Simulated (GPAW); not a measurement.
Entries from a set of simulations; values are calculated unless marked as measured.

```json
{"subject": "How the form of the self-energy moves the gap of BaBr2 (2H monolayer)", "lattice_ang": [[4.6868, 0.0, 0.0], [-2.3434, 4.0589, 0.0], [0.0, 0.0, 15.2]], "atoms": [["Ba", 0.3333, 0.6667, 0.5], ["Br", 0.6667, 0.3333, 0.6211], ["Br", 0.6667, 0.3333, 0.3789]], "method": "DFT, PBE, plane waves, PAW (and 3 further levels or steps)", "program": "GPAW 26.7.0", "settings_of_one_run": "cutoff 450 eV, GPAW PAW setups 1.2.1 data release, 6×6×1 k-mesh, nbands 479", "notes": "The structure was relaxed with PBE. Limits: no spin-orbit coupling. Bands and cutoff are finite, so the gap is not at the basis limit. The miss can reach some tenths of an eV and take either sign; the mesh is an error of its own. The program warns of a poor linear fit in the extrapolation of some level, so the extrapolated values are rough.", "results": {"one_shot_hse06": "5.386 eV", "g0w0_extrapolated_in_the_cutoff": "7.214 eV", "one_shot_hartree_fock": "11.542 eV", "known_limits": "not at the basis limit; no spin-orbit coupling"}}
```

Measured cost of this study's runs, whether or not they are used above (GPAW, BaBr2, 3 atoms, cutoff 450 eV), on shared hosts:

| run | level | k-mesh | bands | screening cutoff | frequencies | hardware | wall time |
| --- | --- | --- | --- | --- | --- | --- | --- |
| SCF | PBE | 9×9×1 | – | – | – | 8 MPI ranks of Arm Neoverse V1 | 8.1 s |
| states at fixed density | PBE | 6×6×1 | 479 | – | – | 7 MPI ranks of Arm Neoverse V1 | 3.9 min |
| hybrid levels | HSE06 on PBE | 6×6×1 | – | – | – | 8 MPI ranks of Arm Neoverse V1 | 4.6 s |
| G0W0 | PBE | 6×6×1 | – | 80 eV | full frequency | 8 MPI ranks of Arm Neoverse V1 | 13 min |
| hybrid levels | Hartree-Fock on PBE | 6×6×1 | – | – | – | 8 MPI ranks of Arm Neoverse V1 | 4.8 s |

Each time is that of one step. Some steps read the files of earlier runs, which need not all be listed here.

[Paths, hosts, dates, memory and timing lines, banners, echoed tables and standing remarks are left out of the program output.]

[Logs are printed without paths, hosts, clocks, repeated set-up lines and the standing remarks that a program may print on its own settings, such as how far it seeks lower states.]

[Runs of the session that timed out or met a known fault of the program may be left out.]

[Hosts, paths, dates, database ids (printed as entryN), source tags and the programs' standing remarks are cut or masked in the printed files.]
